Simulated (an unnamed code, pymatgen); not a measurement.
**An unknown phase: cell and symmetry from its lines**

Radiation: Cu Kα (mean) X-rays, λ = 1.54184 Å. One phase. Its formula is Li2ScBr4.

The pattern is calculated, not measured: kinematic powder X-ray diffraction, neutral independent atoms without anomalous dispersion, Lorentz-polarisation factor of an unpolarised beam without monochromator (pymatgen; isotropic B of 0.35 Å² (Br), 0.4 Å² (Sc) and 0.43 Å² (Li)). In this Laue class inequivalent planes fall at the same angle; a line is named by one strong member, which may differ between radiations. Listed are lines of intensity 1 or more between 10° and 65°.

```
2θ (°)   d (Å)      I
12.099  7.3151   36.0
18.191  4.8767    3.5
24.335  3.6576   31.8
25.524  3.4899    3.3
26.728  3.3353   88.4
27.427  3.2519    2.3
30.284  2.9513  100.0
32.720  2.7369    2.0
34.069  2.6316    2.3
36.862  2.4384    3.5
38.548  2.3355   14.2
41.835  2.1593   36.1
43.556  2.0779    1.8
44.841  2.0213   38.2
46.618  1.9483    6.2
48.769  1.8673    1.3
48.988  1.8594    8.8
49.865  1.8288    4.2
51.668  1.7691   22.7
52.816  1.7334   11.2
52.971  1.7286   12.4
55.068  1.6677   16.7
59.393  1.5561    5.0
60.583  1.5284    3.4
60.928  1.5206    3.9
62.991  1.4756    9.9
63.597  1.4630    2.8
```

Q: What are the crystal system, the lattice parameters and the possible space groups?

The lines index on hexagonal axes, where 1/d² = 4(h² + hk + k²)/(3a²) + l²/c². Least squares over the listed lines gives 4/(3a²) = 0.081587 and 1/c² = 0.000519 Å⁻².

```
2θ (°)  1/d² obs     hkl  1/d² calc
12.099   0.01869     006    0.01869
18.191   0.04205     009    0.04205
24.335   0.07475  0 0 12    0.07475
25.524   0.08211     101    0.08211
26.728   0.08989     104    0.08989
27.427   0.09456     015    0.09456
30.284   0.11481     018    0.11481
32.720   0.13350  1 0 10    0.13350
34.069   0.14440  0 1 11    0.14440
36.862   0.16819  0 0 18    0.16819
38.548   0.18333  0 1 14    0.18333
41.835   0.21447  1 0 16    0.21448
43.556   0.23161  0 1 17    0.23161
44.841   0.24476     110    0.24476
46.618   0.26345     116    0.26345
48.769   0.28680     119    0.28681
48.988   0.28922  0 1 20    0.28923
49.865   0.29901  0 0 24    0.29900
51.668   0.31951  1 1 12    0.31951
52.816   0.33284  1 0 22    0.33283
52.971   0.33465     024    0.33465
55.068   0.35957     208    0.35957
59.393   0.41296  1 1 18    0.41295
60.583   0.42809  2 0 14    0.42809
60.928   0.43251  0 1 26    0.43250
62.991   0.45924  0 2 16    0.45924
63.597   0.46719  0 0 30    0.46719
```

Cell: a = 4.0426 Å, c = 43.8907 Å; volume 621.2 Å³.

All indices obey -h+k+l=3n, so the lattice is rhombohedrally centred (R). The space group sets no further condition on zones or rows. Absences alone leave R3, R-3, R32, R3m and R-3m; intensities must choose among them.

In the model, 3 formula units of Li2ScBr4 fill the cell, 29.6 Å³ a site, density 3.04 g/cm³.

Structure used (Li2ScBr4, R-3m (no. 166)):

```csv
site,atom,x,y,z
6c,Br,0,0,0.8707
6c,Br,2/3,1/3,0.7020
3a,Sc,0,0,0
6c,Li,0,0,0.8107
```

The structure is made up (other elements in a known structure type) and was relaxed with DFT (PBE) in that symmetry; it need not be stable.

Measured cost of the runs behind these results (Li2ScBr4), all on 4 threads of Intel Xeon 6975P-C (Granite Rapids), shared host:

| program | run | level | atoms | k-mesh | cutoff | wall time |
| --- | --- | --- | --- | --- | --- | --- |
| pymatgen | X-ray powder pattern | – | – | – | – | 1.3 s |
| unnamed code | cell relaxation | PBE | 7 | 7×7×7 | 420 eV | 31 s |

[Logs are printed without paths, hosts, clocks, repeated set-up lines and the standing remarks that a program may print on its own settings, such as how far it seeks lower states.]

[A formula made up here can match a known compound.]
